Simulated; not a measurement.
# CaSe (001) on Al(100): work function and capacitance, part 4 of 4

How does CaSe (001) on Al(100) act as a gate dielectric or work-function layer?

Plane-wave DFT, LDA, built-in PAW.

So far, work function, upper face (eV): step 2 (the bare metal) 4.55; step 3 (10 atoms, units 1) 3.12; step 6 (12 atoms, units 2) 3.24; step 9 (14 atoms, units 3) 3.24.

## 10. Atoms held, 14 atoms, units 3, field 0.1 V/Å

Contents of input.yaml:

```yaml
crystal:
  lattice:
    - [4.18607214, 0.0, 0.0]
    - [0.0, 4.18607214, 0.0]
    - [0.0, 0.0, 32.3670008891]
  atoms:
    - { symbol: Al, position: [0.0, 0.5, 0.2780609804] }
    - { symbol: Al, position: [0.5, 0.0, 0.2780609804] }
    - { symbol: Al, position: [0.0, 0.0, 0.3389923892] }
    - { symbol: Al, position: [0.5, 0.5, 0.3389923892] }
    - { symbol: Al, position: [0.0, 0.5, 0.3994826783] }
    - { symbol: Al, position: [0.5, 0.0, 0.3994826783] }
    - { symbol: Al, position: [0.0, 0.0, 0.4669237524] }
    - { symbol: Al, position: [0.5, 0.5, 0.4552633923] }
    - { symbol: Ca, position: [0.5, 0.5, 0.5498627433] }
    - { symbol: Se, position: [0.0, 0.0, 0.5493892944] }
    - { symbol: Ca, position: [0.0, 0.0, 0.6395350066] }
    - { symbol: Se, position: [0.5, 0.5, 0.6382075516] }
    - { symbol: Ca, position: [0.5, 0.5, 0.7251239746] }
    - { symbol: Se, position: [0.0, 0.0, 0.7288890363] }
kpoints:
  mp_grid: { grid: [8, 8, 1] }
hamiltonian:
  xc: lda
scf:
  occupations: { method: fermi_dirac, width: 0.1 }
  convergence: { dr2_threshold: 1.0e-10 }
efield:
  axis: 3
  dipole_correction: true
  ramp_position: 0.97
  ramp_width: 0.06
  amplitude: 0.1
output:
  write_potential: true
  write_density: true
  volumetric_format: npy
```

Started as:

```sh
$ dft run input.yaml --threads 4 --pin off --max-ram 12288MiB --backend cpu --events-out ev --progress --plain --runs-dir out
```

Numbers of over 12 decimals in the logs are rounded to 6 here.

The program printed:

```text
[...]
Crystal: 14 atoms, lattice volume = 567.173 Å³
Basis set: ecut = 420 eV, 10949 PW (Γ)
Bands: 65, of which v1, the nominal top of the filled ones, is band 51 counted from 1 (50 counted from 0)
Symmetry: 8 space group operations
[...]
k-points: 15 of 64
[...]
k-point 0: bands = [... 47 lower, 0.9795, 0.9795, 1.1893, 2.0726, 2.1009, 2.5837, 2.9496, 2.9496, ... 10 higher]
  k-point 1: bands = [... 47 lower, 1.0878, 1.2429, 1.7321, 2.1142, 2.3915, 2.9681, 3.0598, 3.4671, ... 10 higher]
  k-point 2: bands = [... 47 lower, 1.1565, 1.4330, 1.5139, 2.5570, 2.8459, 3.4021, 3.7495, 3.9470, ... 10 higher]
  k-point 14: bands = [... 47 lower, -0.2821, -0.2821, -0.1127, 0.1949, 1.9684, 2.1579, 2.1579, 3.0175, ... 10 higher]
[key lines of the parts left out:]
SCF converged after 16 iterations
Free energy (F): -25579.930312 eV
Fermi energy:    2.214222 eV
Dipole field:    D = 0.091567 V/Å  (p = 0.287007 e·Å, saw-weighted, corrected)
```

The job ended after 40 s (4 threads of Arm Neoverse V1, shared host; peak memory 1.4 GiB).

The dipole is 0.287 e·Å.

## 11. Single point, 14 atoms, units 3, field -0.1 V/Å

input.yaml: that of step 10 with these lines changed.

```diff
@@ -32,3 +32,3 @@
   ramp_width: 0.06
-  amplitude: 0.1
+  amplitude: -0.1
 output:
```

The program printed:

```text
[...]
Crystal: 14 atoms, lattice volume = 567.173 Å³
Basis set: ecut = 420 eV, 10949 PW (Γ)
Bands: 65, of which v1, the nominal top of the filled ones, is band 51 counted from 1 (50 counted from 0)
Symmetry: 8 space group operations
[...]
k-points: 15 of 64
[...]
k-point 0: bands = [... 47 lower, 1.0448, 1.0448, 1.2495, 2.1391, 2.1672, 2.5540, 3.0148, 3.0148, ... 10 higher]
  k-point 1: bands = [... 47 lower, 1.1540, 1.3080, 1.7974, 2.1811, 2.4581, 2.9387, 3.1251, 3.4410, ... 10 higher]
  k-point 2: bands = [... 47 lower, 1.2235, 1.5000, 1.5842, 2.6242, 2.9135, 3.4675, 3.6890, 3.8949, ... 10 higher]
  k-point 14: bands = [... 47 lower, -0.2252, -0.2252, -0.2009, 0.2296, 2.0352, 2.2123, 2.2123, 3.0843, ... 10 higher]
[key lines of the parts left out:]
SCF converged after 19 iterations
Free energy (F): -25579.905489 eV
Fermi energy:    2.281091 eV
Dipole field:    D = -0.012463 V/Å  (p = -0.039063 e·Å, saw-weighted, corrected)
```

Elapsed: 45 s, on 4 threads; peak memory 1.4 GiB; 3 min of CPU time.

The dipole is -0.0391 e·Å.

## 12. Film on the metal, relaxed, 18 atoms, units 5

System of this step: 5 units of CaSe (001) on Al(100). The cell holds 18 atoms: 8 Al, 5 Ca and 5 Se. Cell: a = 4.186 Å, b = 4.186 Å, c = 38.287 Å, α = 90.0°, β = 90.0°, γ = 90.0°. Regions: metal, 8 atoms (8 Al); film, 10 atoms (5 Ca and 5 Se). Vacuum lies along c.

The next thickness, treated alike, to see whether the work function has settled and what the added layers screen.

Contents of input.yaml:

```yaml
crystal:
  lattice:
    - [4.18607214, 0.0, 0.0]
    - [0.0, 4.18607214, 0.0]
    - [0.0, 0.0, 38.2870008891]
  atoms:
    - { symbol: Al, position: [0.0, 0.5, 0.2350667274] }
    - { symbol: Al, position: [0.5, 0.0, 0.2350667274] }
    - { symbol: Al, position: [0.0, 0.0, 0.28657682] }
    - { symbol: Al, position: [0.5, 0.5, 0.28657682] }
    - { symbol: Al, position: [0.0, 0.5, 0.3380869127] }
    - { symbol: Al, position: [0.5, 0.0, 0.3380869127] }
    - { symbol: Al, position: [0.0, 0.0, 0.3895970053] }
    - { symbol: Al, position: [0.5, 0.5, 0.3895970053] }
    - { symbol: Ca, position: [0.5, 0.5, 0.4556899335] }
    - { symbol: Se, position: [0.0, 0.0, 0.4556899335] }
    - { symbol: Ca, position: [0.0, 0.0, 0.5330007683] }
    - { symbol: Se, position: [0.5, 0.5, 0.5330007683] }
    - { symbol: Ca, position: [0.5, 0.5, 0.6103116031] }
    - { symbol: Se, position: [0.0, 0.0, 0.6103116031] }
    - { symbol: Ca, position: [0.0, 0.0, 0.6876224378] }
    - { symbol: Se, position: [0.5, 0.5, 0.6876224378] }
    - { symbol: Ca, position: [0.5, 0.5, 0.7649332726] }
    - { symbol: Se, position: [0.0, 0.0, 0.7649332726] }
kpoints:
  mp_grid: { grid: [8, 8, 1] }
hamiltonian:
  xc: lda
scf:
  occupations: { method: fermi_dirac, width: 0.1 }
  convergence: { dr2_threshold: 1.0e-09 }
efield:
  axis: 3
  dipole_correction: true
  ramp_position: 0.97
  ramp_width: 0.06
relax:
  f_tol: 0.01
  max_steps: 90
  constraints: [{ sites: [0, 1, 2, 3] }]
output:
  write_potential: true
  write_density: true
  volumetric_format: npy
```

The program printed:

```text
[...]
Crystal: 18 atoms, lattice volume = 670.911 Å³
Basis set: ecut = 420 eV, 12943 PW (Γ)
Bands: 95, of which v1, the nominal top of the filled ones, is band 77 counted from 1 (76 counted from 0)
Symmetry: 8 space group operations
[...]
k-points: 15 of 64
[...]
- { symbol: Se, position: [0, 0.0, 0.464075] }
    - { symbol: Ca, position: [0, 0.0, 0.539940] }
    - { symbol: Se, position: [0.5, 0.5, 0.539666] }
    - { symbol: Ca, position: [0.5, 0.5, 0.614741] }
    - { symbol: Se, position: [0, 0.0, 0.615033] }
    - { symbol: Ca, position: [0, 0.0, 0.690588] }
    - { symbol: Se, position: [0.5, 0.5, 0.689608] }
    - { symbol: Ca, position: [0.5, 0.5, 0.763042] }
    - { symbol: Se, position: [0, 0.0, 0.766209] }
[key lines of the parts left out:]
SCF converged after 10 iterations
Free energy (F): -39900.053434 eV
Fermi energy:    3.191671 eV
Dipole field:    D = 0.032513 V/Å  (p = 0.120547 e·Å, saw-weighted, corrected)
Work function:   Φ+ = 3.2749 eV   Φ− = 4.5197 eV
```

The job ended after 4.2 min (4 threads; peak memory 1.8 GiB; 16 min of CPU time).

The steps of the relaxation:

```tsv
step	energy less that of the first step (eV)	largest force component (eV/Å)
1	0.0000	3.0591
2	-0.5770	0.5387
3	-0.6858	0.1224
4	-0.6927	0.0517
5	-0.6953	0.0108
6	-0.6959	0.0087
```

Forces are held to the 8 operations that the run works with; a distortion that breaks them can't arise in this run.

The atoms that moved most (Å):

```tsv
atom	dx	dy	dz	length
Ca9	0.000	0.000	0.354	0.354
Se10	0.000	0.000	0.321	0.321
Ca11	0.000	0.000	0.266	0.266
Se12	0.000	0.000	0.255	0.255
Al7	0.000	0.000	0.187	0.187
Se14	0.000	0.000	0.181	0.181
Al8	0.000	0.000	-0.180	0.180
Ca13	0.000	0.000	0.170	0.170
```

Running mean over 1.972 and then 2.96 Å of the planar mean; the ramp of the sawtooth is left out. The electron's electrostatic potential energy less the Fermi level by z:

```tsv
z (Å)	electron's electrostatic potential energy less the Fermi level (eV)
4	4.52
6	4.19
8	-0.0532
10	-4.08
12	-4.34
14	-3.97
16	-2.75
18	-3.86
20	-3.93
22	-3.97
24	-3.82
26	-3.83
28	-4.02
30	-2.38
32	2.74
34	3.27
```

The relaxation took 6 steps and lowered the energy by 0.70 eV; the largest force on the free atoms ends at 0.0087 eV/Å.

By hand: a sheet of dipoles makes a step −p/(ε₀A) in the electron's potential. With e/ε₀ = 180.95 V·Å, p = 0.1205 e·Å and A = 17.52 Å², that is −180.95 × (0.1205) / 17.52 = -1.245 eV, and the two vacuum levels of the run differ by -1.245 eV.

The work function is now 3.27 eV, -1.28 eV from the bare metal.

## 13. Single point, 18 atoms, units 5, field 0.1 V/Å

Contents of input.yaml:

```yaml
crystal:
  lattice:
    - [4.18607214, 0.0, 0.0]
    - [0.0, 4.18607214, 0.0]
    - [0.0, 0.0, 38.2870008891]
  atoms:
    - { symbol: Al, position: [0.0, 0.5, 0.2350667274] }
    - { symbol: Al, position: [0.5, 0.0, 0.2350667274] }
    - { symbol: Al, position: [0.0, 0.0, 0.28657682] }
    - { symbol: Al, position: [0.5, 0.5, 0.28657682] }
    - { symbol: Al, position: [0.0, 0.5, 0.3376866868] }
    - { symbol: Al, position: [0.5, 0.0, 0.3376866868] }
    - { symbol: Al, position: [0.0, 0.0, 0.3944818458] }
    - { symbol: Al, position: [0.5, 0.5, 0.384886638] }
    - { symbol: Ca, position: [0.5, 0.5, 0.4649307546] }
    - { symbol: Se, position: [0.0, 0.0, 0.4640748955] }
    - { symbol: Ca, position: [0.0, 0.0, 0.5399400252] }
    - { symbol: Se, position: [0.5, 0.5, 0.539665917] }
    - { symbol: Ca, position: [0.5, 0.5, 0.6147414882] }
    - { symbol: Se, position: [0.0, 0.0, 0.6150332712] }
    - { symbol: Ca, position: [0.0, 0.0, 0.6905883226] }
    - { symbol: Se, position: [0.5, 0.5, 0.6896082577] }
    - { symbol: Ca, position: [0.5, 0.5, 0.763042464] }
    - { symbol: Se, position: [0.0, 0.0, 0.7662086173] }
kpoints:
  mp_grid: { grid: [8, 8, 1] }
hamiltonian:
  xc: lda
scf:
  occupations: { method: fermi_dirac, width: 0.1 }
  convergence: { dr2_threshold: 1.0e-10 }
efield:
  axis: 3
  dipole_correction: true
  ramp_position: 0.97
  ramp_width: 0.06
  amplitude: 0.1
output:
  write_potential: true
  write_density: true
  volumetric_format: npy
```

The program printed:

```text
[...]
Crystal: 18 atoms, lattice volume = 670.911 Å³
Basis set: ecut = 420 eV, 12943 PW (Γ)
Bands: 95, of which v1, the nominal top of the filled ones, is band 77 counted from 1 (76 counted from 0)
Symmetry: 8 space group operations
[...]
k-points: 15 of 64
[...]
k-point 0: bands = [... 73 lower, 1.8880, 1.8880, 2.1291, 2.9804, 3.0118, 3.4339, 3.7083, 3.8617, ... 14 higher]
  k-point 1: bands = [... 73 lower, 1.9961, 2.1648, 2.6497, 3.0215, 3.2999, 3.8305, 3.9716, 4.0801, ... 14 higher]
  k-point 2: bands = [... 73 lower, 2.0644, 2.3412, 2.4307, 3.4654, 3.7640, 4.3133, 4.6575, 4.8219, ... 14 higher]
  k-point 14: bands = [... 73 lower, 0.6438, 0.6438, 1.0045, 1.0809, 2.8828, 3.0673, 3.0673, 3.7801, ... 14 higher]
[key lines of the parts left out:]
SCF converged after 18 iterations
Free energy (F): -39900.076090 eV
Fermi energy:    3.126549 eV
Dipole field:    D = 0.089619 V/Å  (p = 0.332279 e·Å, saw-weighted, corrected)
```

Elapsed: 84 s, on 4 threads; peak memory 2 GiB; 5.5 min of CPU time.

The dipole is 0.332 e·Å.

## 14. Atoms held, 18 atoms, units 5, field -0.1 V/Å

input.yaml: that of step 13 with these lines changed.

```diff
@@ -36,3 +36,3 @@
   ramp_width: 0.06
-  amplitude: 0.1
+  amplitude: -0.1
 output:
```

The program printed:

```text
[...]
Crystal: 18 atoms, lattice volume = 670.911 Å³
Basis set: ecut = 420 eV, 12943 PW (Γ)
Bands: 95, of which v1, the nominal top of the filled ones, is band 77 counted from 1 (76 counted from 0)
Symmetry: 8 space group operations
[...]
k-points: 15 of 64
[...]
k-point 0: bands = [... 73 lower, 2.0072, 2.0072, 2.2455, 3.1007, 3.1320, 3.4251, 3.6791, 3.9812, ... 14 higher]
  k-point 1: bands = [... 73 lower, 2.1160, 2.2862, 2.7700, 3.1420, 3.4201, 3.8254, 4.0486, 4.0912, ... 14 higher]
  k-point 2: bands = [... 73 lower, 2.1847, 2.4617, 2.5568, 3.5862, 3.8875, 4.4329, 4.6319, 4.7519, ... 14 higher]
  k-point 14: bands = [... 73 lower, 0.7476, 0.7476, 0.8578, 1.1723, 3.0040, 3.1739, 3.1739, 3.7628, ... 14 higher]
[key lines of the parts left out:]
SCF converged after 18 iterations
Free energy (F): -39900.052048 eV
Fermi energy:    3.246882 eV
Dipole field:    D = -0.025137 V/Å  (p = -0.093201 e·Å, saw-weighted, corrected)
```

Run time: 93 s. Hardware: 4 threads; peak memory 2 GiB.

The dipole is -0.0932 e·Å.

## 15. Work function against thickness

This step: plane-wave DFT, LDA, built-in PAW; work function against the film's thickness.

The runs are now put side by side.

The work function, upper face by units of the film:

```tsv
units of the film	work function, upper face (eV)
0.00	4.55
1.00	3.12
2.00	3.24
3.00	3.24
5.00	3.27
```

The dipole along the normal by units of the film:

```tsv
units of the film	dipole along the normal (e·Å)
0.00	5.0e-5
1.00	0.135
2.00	0.123
3.00	0.124
5.00	0.121
```

## 16. A changed input

This step: plane-wave DFT, LDA, built-in PAW.

System of this step: 1 unit of CaSe (001) on Al(100). The cell holds 10 atoms: 8 Al, 1 Ca and 1 Se. Cell: a = 4.186 Å, b = 4.186 Å, c = 26.447 Å, α = 90.0°, β = 90.0°, γ = 90.0°. Regions: metal, 8 atoms (8 Al); film, 2 atoms (1 Ca and 1 Se). Vacuum lies along c. The cell carries charge +1.

A run with a changed input: it repeats the earlier run at 0.1 V/Å, 1 unit with total_charge to 1.

input.yaml, the sections that differ from step 14:

```yaml
crystal:
  lattice:
    - [4.18607214, 0.0, 0.0]
    - [0.0, 4.18607214, 0.0]
    - [0.0, 0.0, 26.4470008891]
  atoms:
    - { symbol: Al, position: [0.0, 0.5, 0.3403032366] }
    - { symbol: Al, position: [0.5, 0.0, 0.3403032366] }
    - { symbol: Al, position: [0.0, 0.0, 0.41487377] }
    - { symbol: Al, position: [0.5, 0.5, 0.41487377] }
    - { symbol: Al, position: [0.0, 0.5, 0.4888488488] }
    - { symbol: Al, position: [0.5, 0.0, 0.4888488488] }
    - { symbol: Al, position: [0.0, 0.0, 0.573054635] }
    - { symbol: Al, position: [0.5, 0.5, 0.5559400991] }
    - { symbol: Ca, position: [0.5, 0.5, 0.6681928763] }
    - { symbol: Se, position: [0.0, 0.0, 0.6729087363] }
efield:
  axis: 3
  dipole_correction: true
  ramp_position: 0.97
  ramp_width: 0.06
  amplitude: 0.1
total_charge: 1
# kpoints, hamiltonian, scf, output: as in step 14
```

The program printed:

```text
Error: efield: with total_charge ≠ 0 without external_charges — the saw-weighted dipole of a charged cell depends on the ramp position (the isolated-slab reference a dipole correction restores does not exist for a charged slab), so the field energy is ill-defined under the jellium convention; neutralise the cell or drop the efield: block, which crystal.periodic lets a charged slab do
```

Wall time 0.03 s (4 threads); peak memory 0.032 GiB.

The program refused the input before any cycle.

The program's message: “Error: efield: with total_charge ≠ 0 without external_charges — the saw-weighted dipole of a charged cell depends on the ramp position (the isolated-slab reference a dipole correction restores does no …”

## 17. Varying the input

An input spoilt on purpose, to show how the run answers: it repeats the earlier run at 0.1 V/Å, 1 unit with accuracy to [1, 2], and scf.max_iter set to 100.

input.yaml: that of step 16 with these lines changed.

```diff
@@ -23,2 +23,3 @@
   convergence: { dr2_threshold: 1.0e-10 }
+  max_iter: 100
 efield:
@@ -33,2 +34,2 @@
   volumetric_format: npy
-total_charge: 1
+accuracy: [1, 2]
```

The program printed:

```text
Error: YAML parse error: error: line 35 column 11: expected string scalar
  --> <input>:35:11
   |
33 |   write_density: true
34 |   volumetric_format: npy
35 | accuracy: [1, 2]
   |           ^ expected string scalar
```

Elapsed: 0.03 s, on 4 threads; peak memory 0.022 GiB.

The input was rejected at the start.

The program's message: “Error: YAML parse error: error: line 35 column 11: expected string scalar”

The fault put into the input: a value of the wrong type.

## 18. What came out

```json
{
 "work function of the strained metal": "4.55 eV",
 "work function with 1 unit": "3.12 eV",
 "work function with 2 units": "3.24 eV",
 "work function with 3 units": "3.24 eV",
 "work function with 5 units": "3.27 eV"
}
```

**Reading.** The thickest film changes the work function by -1.28 eV, to 3.27 eV; no ε of the film was obtained. The change is set by the first layers and then levels off. A fall is what compression of the metal's electron tail, or electrons passing from film to metal, would give. In some field runs the program warns of electrons in the vacuum, so the response of those films is left out. Film thickness counts from the metal's top layer to the film's top atom, and the fit includes the thinnest film, which has no interior. The metal is strained by 3.4 % against its tabulated lattice to fit the film, and one registry was run.

[Logs are printed without paths, hosts, clocks, repeated set-up lines and the standing remarks that a program may print on its own settings, such as how far it seeks lower states.]

[Hosts, paths, dates, database ids (printed as entryN), source tags and the programs' standing remarks are cut or masked in the printed files.]

[Maps of the electrostatic potential energy from the program leave out the sawtooth potential of an applied field or a dipole correction, so their vacuum need not be flat; planar profiles and work functions include it.]
